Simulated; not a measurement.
# Vibrations at H_i in C (Fd-3m)

Which modes are local to H_i in C (Fd-3m), and how do they shift with mass?

Main program and level: unnamed code; plane-wave PAW DFT, PBE; finite-displacement force constants among the atoms nearest to a defect, the others at rest; PAW set soft_1.

**1. Set-up**

The cell holds 129 atoms: 128 C and 1 H. Cell: a = 10.102 Å, b = 10.102 Å, c = 10.102 Å, α = 60.0°, β = 60.0°, γ = 60.0°. It derives from C (space group Fd-3m). Nearest the centre at fractional (0.634, 0.455, 0.455): H129 at 0.74 Å, C85 at 1.20 Å, C86 at 1.61 Å, C84 at 1.63 Å, C117 at 1.74 Å, C115 at 1.75 Å, C78 at 1.75 Å, C109 at 1.82 Å. The cell carries charge +1.

The cell's shortest repeat is 10.1 Å.

**2. Vibrational modes, charge +1**

Forces under small displacements give the force constants. A mode that lives on the defect needs only the atoms around it, at up to six displacements each.

The 5 atoms nearest to the defect's light atom are displaced in turn, the others stay at rest.

phon.qp1/input.yaml

```yaml
crystal:
  lattice:
    - [0.0, 7.14324235, 7.14324235]
    - [7.14324235, 0.0, 7.14324235]
    - [7.14324235, 7.14324235, 0.0]
  atoms:
    - { symbol: C, position: [0.00063412813, -0.00021292513, -5.702991e-05] }
    - { symbol: C, position: [0.06309618902, 0.06227575651, 0.06240797677] }
[... 8 atom lines left out ...]
    - { symbol: C, position: [0.00069871311, 0.24991315528, 0.24990447855] }
    - { symbol: C, position: [0.06291256017, 0.31259584722, 0.31244349505] }
    - { symbol: C, position: [0.00068007548, 0.24968518793, 0.49993632788] }
[... 5 atom lines left out ...]
    - { symbol: C, position: [0.00059956257, 0.49998726879, 0.24985894699] }
[... 28 atom lines left out ...]
    - { symbol: C, position: [0.31281227486, 0.31230328753, 0.8122828934] }
[... 4 atom lines left out ...]
    - { symbol: C, position: [0.2511075176, 0.49951532677, 0.4993447925] }
    - { symbol: C, position: [0.31042652631, 0.56454775063, 0.56252393409] }
    - { symbol: C, position: [0.25076730624, 0.49985076865, 0.75023261457] }
[... 5 atom lines left out ...]
    - { symbol: C, position: [0.24929112491, 0.75231095308, 0.49929580324] }
[... 14 atom lines left out ...]
    - { symbol: C, position: [0.56371919384, 0.31223771011, 0.31273850675] }
    - { symbol: C, position: [0.50081725668, 0.24496359258, 0.50091720968] }
    - { symbol: C, position: [0.57073999634, 0.28503531192, 0.57237298783] }
    - { symbol: C, position: [0.50052780489, 0.2475879284, 0.75262634107] }
    - { symbol: C, position: [0.56369348371, 0.3126517781, 0.8119331208] }
[... 2 atom lines left out ...]
    - { symbol: C, position: [0.49966151403, 0.50102210307, 0.25001358022] }
    - { symbol: C, position: [0.56141306855, 0.5708570372, 0.30646873798] }
    - { symbol: C, position: [0.49066819401, 0.52712435363, 0.49228001617] }
    - { symbol: C, position: [0.56210309024, 0.56723468922, 0.56222661113] }
    - { symbol: C, position: [0.49991287878, 0.50051967238, 0.75002393882] }
[... 3 atom lines left out ...]
    - { symbol: C, position: [0.49959350717, 0.75536132194, 0.24647026756] }
    - { symbol: C, position: [0.56304569789, 0.81470065759, 0.31131878904] }
    - { symbol: C, position: [0.49987571946, 0.75367375242, 0.49924589546] }
[... 8 atom lines left out ...]
    - { symbol: C, position: [0.81656415335, 0.05680169278, 0.56345716621] }
[... 4 atom lines left out ...]
    - { symbol: C, position: [0.7508908434, 0.24925674906, 0.24997691421] }
    - { symbol: C, position: [0.81322293072, 0.31119819403, 0.31264080605] }
    - { symbol: C, position: [0.75660358641, 0.24129059451, 0.50161111574] }
    - { symbol: C, position: [0.81302718194, 0.31113506716, 0.56338540105] }
    - { symbol: C, position: [0.75085234561, 0.24937040585, 0.75028488426] }
[... 2 atom lines left out ...]
    - { symbol: C, position: [0.8131383497, 0.56224160373, 0.06235154271] }
    - { symbol: C, position: [0.75040054711, 0.50095224894, 0.24982378316] }
    - { symbol: C, position: [0.81306810798, 0.56290355614, 0.31215276385] }
    - { symbol: C, position: [0.75029453154, 0.4999377905, 0.49932390433] }
    - { symbol: C, position: [0.81307853147, 0.561856344, 0.56253487852] }
[... 4 atom lines left out ...]
    - { symbol: C, position: [0.75059161445, 0.75054370228, 0.24957583642] }
[... 5 atom lines left out ...]
    - { symbol: H, position: [0.58718817504, 0.40605883595, 0.47617112855] }
  host:
    repeats: [4, 4, 4]
    atoms:
      - { symbol: C, position: [0.0, 0.0, 0.0] }
      - { symbol: C, position: [0.25, 0.25, 0.25] }
total_charge: 1
basis:
  ecutwfc: 420
  xc_grid: 2
hamiltonian:
  xc: pbe
  pseudopotentials: { kind: paw, paw: { folder: soft_1 } }
kpoints:
  mp_grid: { grid: [1, 1, 1] }
scf:
  occupations: { method: fermi_dirac, width: 0.01 }
  max_iter: 60
output: {}
checkpoint:
  read: "../qp1.relax_smeared.run"
  write: "../phon.qp1.run"
  compress: false
  write_wavefunctions: false
  write_every: 100000
phonons:
  supercell: [1, 1, 1]
  displaced_sites: [77, 83, 84, 108, 128]
```

On the command line:

```bash
$ dft run input.yaml --threads 4 --pin off --max-ram 7536MiB --backend cpu --events-out ev --progress --plain --runs-dir out
```

Numbers of over 12 decimals in the logs are rounded to 6 here.

Log:

```text
[... repeated set-up lines and file paths are left out, and long positions are rounded to six places ...]
Engine: dft, aarch64-unknown-linux-gnu
Pseudopotentials: kind: paw
Pseudopotential: C, paw, valence charge 4, recommended cutoff 420 eV (normal), soft_1/C.paw
Pseudopotential: H, paw, valence charge 1, recommended cutoff 420 eV (normal), soft_1/H.paw
Functional definition: PBE
  parameter kappa = 0.804
  parameter beta = 0.066725
  exchange = pbe_x(kappa = kappa, mu = beta*pi^2/3)
  correlation = pbe_c(beta = beta)
Crystal: 129 atoms, lattice volume = 728.981 Å³
Basis set: ecut = 420 eV, 14211 PW (Γ), exchange–correlation on 144×144×144 points (8 copies of the dense FFT grid, shifted against one another)
Bands: 385, of which v1, the nominal top of the filled ones, is band 256 counted from 1 (255 counted from 0)
Symmetry: 1 space group operations
k-points: 1
Non-local potential: C, projectors of the file, l = 0: 2, l = 1: 2, l = 2: 1
Non-local potential: H, projectors of the file, l = 0: 2, l = 1: 1
PAW form: soft (Blöchl's): semilocal exchange-correlation on the pseudo side does not see the compensation charge
PAW one-centre angular grid: C, 110 points (default); XC on 64 Gauss nodes
PAW one-centre angular grid: H, 110 points (default); XC on 64 Gauss nodes
Initial density: read from a saved state, or passed on in memory by an earlier SCF of this step, an earlier step, the calling program or the single point that the run made first
Initial wavefunctions: those read from a saved state, or passed on in memory by an earlier step or the calling program
Functional: x = pbe(κ = 0.804, μ = 0.219515), c = pbe(β = 0.066725)
iter 1 solved again at ethr=1.11e-12 eV; its pass at ethr=3.10e-3 eV (dr2=5.69e-9 eV) is discarded
SCF iter   1: F=—  HF=-32120.443737 eV  |F-HF|=—  |Δ(HF+E_count)|=         —  Δρ=9.23e-7  dr2=5.69e-9  ethr=1.11e-12  ⟨swp⟩=3.0  Hψ=1364  notcnv=0
preconditioner: auto → Resta (q_TF=auto, 2.572 Å⁻¹)  ε∞=4.3  [insulator: Δε(μ)=1.728 eV  Ē_g=17.033 eV  σ=0.010 eV  W_gap=1.00  n_scr=180 (ndim 8)  ℏωp=31.1 eV  f_vac=0.000  D(μ)=0.00/eV (n_scr^D=0)  ε∞_Penn≈4.3]
SCF iter   2: F=—  HF=-32120.443737 eV  |F-HF|=—  |Δ(HF+E_count)|=  9.53e-10  Δρ=5.02e-7  dr2=1.55e-9  ethr=1.11e-12  ⟨swp⟩=2.0  Hψ=486  notcnv=0
SCF iter   3: F=—  HF=-32120.443737 eV  |F-HF|=—  |Δ(HF+E_count)|=   1.07e-9  Δρ=1.90e-7  dr2=2.38e-10  ethr=1.00e-12  ⟨swp⟩=2.0  Hψ=386  notcnv=0
SCF iter   4: F=-32120.443737 eV  HF=-32120.443737 eV  |F-HF|=0.00e0  |Δ(HF+E_count)|=  1.31e-10  Δρ=2.89e-8  dr2=4.55e-12  ethr=1.00e-12  ⟨swp⟩=4.0  Hψ=1031  notcnv=0
SCF 1 converged in 4 iterations: F = -32120.443737 eV  dr2 = 4.55e-12
[...]
SCF 2 converged in 8 iterations: F = -32120.443590 eV  dr2 = 4.43e-13
[...]
SCF 3 converged in 4 iterations: F = -32120.443587 eV  dr2 = 3.23e-12
[...]
SCF 4 converged in 8 iterations: F = -32120.443617 eV  dr2 = 2.15e-13
[...]
SCF 5 converged in 4 iterations: F = -32120.443609 eV  dr2 = 4.21e-12
[...]
SCF 6 converged in 7 iterations: F = -32120.443616 eV  dr2 = 5.07e-12
[...]
SCF 7 converged in 4 iterations: F = -32120.443621 eV  dr2 = 3.23e-12
[...]
SCF 8 converged in 7 iterations: F = -32120.443602 eV  dr2 = 4.64e-12
[...]
SCF 9 converged in 4 iterations: F = -32120.443607 eV  dr2 = 3.54e-12
[...]
SCF 10 converged in 7 iterations: F = -32120.443593 eV  dr2 = 5.22e-12
[...]
SCF 11 converged in 4 iterations: F = -32120.443601 eV  dr2 = 3.49e-12
[...]
SCF 12 converged in 7 iterations: F = -32120.443607 eV  dr2 = 5.91e-12
[...]
SCF 13 converged in 4 iterations: F = -32120.443594 eV  dr2 = 3.67e-12
[...]
SCF 14 converged in 7 iterations: F = -32120.443626 eV  dr2 = 5.05e-12
[...]
SCF 27 converged in 4 iterations: F = -32120.443602 eV  dr2 = 5.81e-12
[...]
SCF 28 converged in 7 iterations: F = -32120.443605 eV  dr2 = 5.20e-12
[...]
SCF 29 converged in 4 iterations: F = -32120.443590 eV  dr2 = 5.24e-12
[...]
SCF 30 converged in 7 iterations: F = -32120.443592 eV  dr2 = 4.73e-12
[...]
SCF 31 converged in 4 iterations: F = -32120.443616 eV  dr2 = 5.71e-12
SCF converged after 4 iterations
Free energy (F): -32120.443737 eV
Harris-Foulkes:  -32120.443737 eV  (|F-HF|=0.00e0)
Internal energy: -32120.443737 eV  (E = F + TS)
E sigma→0 (E₀):  -32120.443737 eV
Fermi energy:    14.212301 eV
--- Per-component energies (eV) ---
  E_band       = 2230.049646
  E_kinetic    = 11528.894259
  E_local      = -7123.567726  (includes V_loc(G=0)·N_el)
  E_nonlocal   = 2920.222389
  E_hartree    = 1713.018766
  E_xc         = -6101.928549
  E_vxc        = -7535.596548  (∫ρ·V_xc dr)
  E_paw        = -12796.877064  (= ΣΔE_a)
  E_vpaw       = -985.941917  (= ΣTr[D̂ρ^β])
  E_aug_tail   = 0.001648  (compensation charges beyond the density's cutoff)
  E_ewald      = -22260.207460
  E_smearing   = -0.000000  (= −TS)
  E_closure    = -0.000000  (closes the sum)
  E_deformation_potential = 21.525200  (in the stress; not in F)
  Σ components = -32120.443737   (vs F -32120.443737, Δ=0.00e0)
--- Forces (eV/Å), atoms counted from 1 ---
  atom   1  C     -0.00017673    -0.00008788     0.00003263
  atom   2  C      0.00001339    -0.00023944    -0.00016696
  [... 75 atoms left out ...]
  atom  78  C      0.00295011     0.00189782     0.00189935
  [... 5 atoms left out ...]
  atom  84  C     -0.00103580    -0.00148506     0.00264640
  atom  85  C      0.00046569     0.00163634    -0.00100582
  atom  86  C      0.00030678    -0.00232667     0.00101231
  [... 21 atoms left out ...]
  atom 108  C      0.00034647    -0.00067150     0.00270792
  atom 109  C     -0.00066343     0.00293042    -0.00480138
  [... 5 atoms left out ...]
  atom 115  C      0.00032660     0.00096212    -0.00001169
  atom 116  C      0.00001528    -0.00127252    -0.00014994
  atom 117  C     -0.00179748     0.00156746    -0.00011382
  [... 11 atoms left out ...]
  atom 129  H      0.00122064    -0.00094025     0.00019567
  max |Σ_I F_I| component: 5.66e-7 eV/Å
--- Band table (eV) ---
  k-point 0: bands = ["-8.2579", "-7.0545", "-6.6128", "-6.4341", [... 377 left out ...] "24.7229", "24.7246", "24.7314", "24.7339"]
--- Phonons: 30 displaced members + reference (amplitude 0.0025 Å, Σ member SCF iterations 169) ---
  symmetry images taken by strict's conditions (phonons.symmetry_images: auto; settled by no image being taken that strict refuses)
  force constants formed among 5 of 129 sites (C 77, C 83, C 84, C 108, H 128); the other 124 at rest. The modes move the named sites alone.
  the frequencies, the zero-point energy and the sums are of the block with the acoustic sum rule laid on its rows. Row sums over every site: 1.8e-4 eV/Å² at the most
  transpose residual: 3.3e-4 eV/Å²
  largest component of a force at the reference: 4.8e-3 eV/Å on a named site, 4.4e-3 eV/Å on a site at rest
  frequencies among the named sites at Γ of the cell (cm⁻¹): 321.12 468.63 728.00 800.44 825.41 898.85 914.10 996.91 1035.13 1081.71 1098.52 1112.38 1116.28 1989.67 2762.87
  unstable modes among the named sites: 0
  frequencies as built, with no sum rule (cm⁻¹): 321.11 468.63 728.00 800.44 825.41 898.85 914.11 996.91 1035.13 1081.71 1098.52 1112.38 1116.28 1989.67 2762.89
  zero-point energy: 1.001175 eV/cell   skipped modes (ω ≤ 0): 0
  not written: the harmonic force-constant file, the file of eigenvectors (these modes' are written with the force constants), the density of states and the dispersion, which are of every site
```

Wall time 3.2 min (4 threads of Arm Neoverse V1, shared host); peak memory 1.2 GiB.

Reading the cycles: dr2 is the Hartree energy of the density residual (eV), the measure of convergence; HF is the Harris–Foulkes estimate of the energy, which meets the free energy F at convergence.

Frequencies (cm⁻¹): 321, 469, 728, 800, 825, 899, 914, 997, 1035, 1082, 1099, 1112, 1116, 1990, 2763.

The highest modes, neighbours within 0.3 cm⁻¹ together, with the atoms that hold the largest share of the mass-weighted motion:

```tsv
mode (cm⁻¹)	modes	mostly on	share
2763	1	H129	0.97
1990	1	H129	0.78
1116	1	4 C atoms	1.00
1112	1	4 C atoms	0.95
1099	1	4 C atoms	0.99
1082	1	4 C atoms	0.98
1035	1	4 C atoms	1.00
997	1	2 C atoms	0.95
914	1	4 C atoms	1.00
899	1	4 C atoms	0.99
825	1	4 C atoms	0.98
800	1	4 C atoms	0.97
```

Displacements in the mode at 2763 cm⁻¹, the longest set to 1:

```tsv
atom	x	y	z
H129	0.59	-0.56	0.59
C78	0.00	0.01	-0.03
C85	-0.03	0.01	0.00
```

The same force constants with one atom's mass changed (harmonic; one of equivalent atoms and modes; a selection: the three modes with most weight on each atom were tried, and rows pass where the shift fits the atom's share). 0.113 u is the muon, whose zero-point motion makes the harmonic value poor.

```tsv
atom	mass (u)	new mass (u)	mode (cm⁻¹)	with the new mass (cm⁻¹)	old over new
C85	12.011	13.003	1116	1103	1.012
C78	12.011	13.003	825	818	1.008
C78	12.011	13.003	728	716	1.017
C78	12.011	13.003	469	461	1.017
C85	12.011	14.003	1116	1099	1.016
C78	12.011	14.003	825	815	1.013
C78	12.011	14.003	728	706	1.032
C78	12.011	14.003	469	453	1.035
H129	1.008	0.113	2763	8123	0.340
H129	1.008	2.014	2763	1992	1.387
H129	1.008	2.014	1990	1567	1.270
H129	1.008	2.014	321	231	1.388
H129	1.008	3.016	2763	1665	1.659
H129	1.008	3.016	1990	1412	1.409
H129	1.008	3.016	321	190	1.688
```

**3. Summary of results**

| Property | Result |
| --- | --- |
| atoms displaced | 5 |
| highest modes | 2763, 1990, 1116, 1112 cm⁻¹ |
| highest mode lies on | H129, share 0.97 |

In words: The highest mode among the displaced atoms lies at 2763 cm⁻¹, with a share of 0.97 on H129. More than 3 % above the host's highest zone-centre mode (1289 cm⁻¹, from a linear-response run of the host's unit cell, which may be at another functional or a lower cutoff, so it is good to some per cent) lie 2763 cm⁻¹ (H129), 1990 cm⁻¹ (H129). A mode above the host's spectrum can't spread into the crystal, and holding atoms can only lower the highest mode, so that one is local unless the host has higher modes off the zone centre. In the relaxed cell the nearest neighbours of H129 are C78 at 1.15 Å, C85 at 1.15 Å and C109 at 1.71 Å. Deuterium moves the 2763 cm⁻¹ mode to 1992 cm⁻¹, a ratio of 1.387 against √2 = 1.414 for a hydrogen on a fixed wall. These values are harmonic: anharmonicity lowers a free stretch of hydrogen by some per cent, and for hydrogen in a short hydrogen bond or a bridge it is much larger. Limits: harmonic modes at zero temperature, the far atoms held, one cell of 129 atoms sampled at the zone centre, and PBE's own bond lengths, which move frequencies by a few per cent.

[Logs are printed without paths, hosts, clocks, repeated set-up lines and the standing remarks that a program may print on its own settings, such as how far it seeks lower states.]

[Hosts, paths, dates, database ids (printed as entryN), source tags and the programs' standing remarks are cut or masked in the printed files.]

[For some hosts the program warned that the k-mesh of the response run may be too coarse for force constants and the static dielectric constant; such warnings are not shown here.]
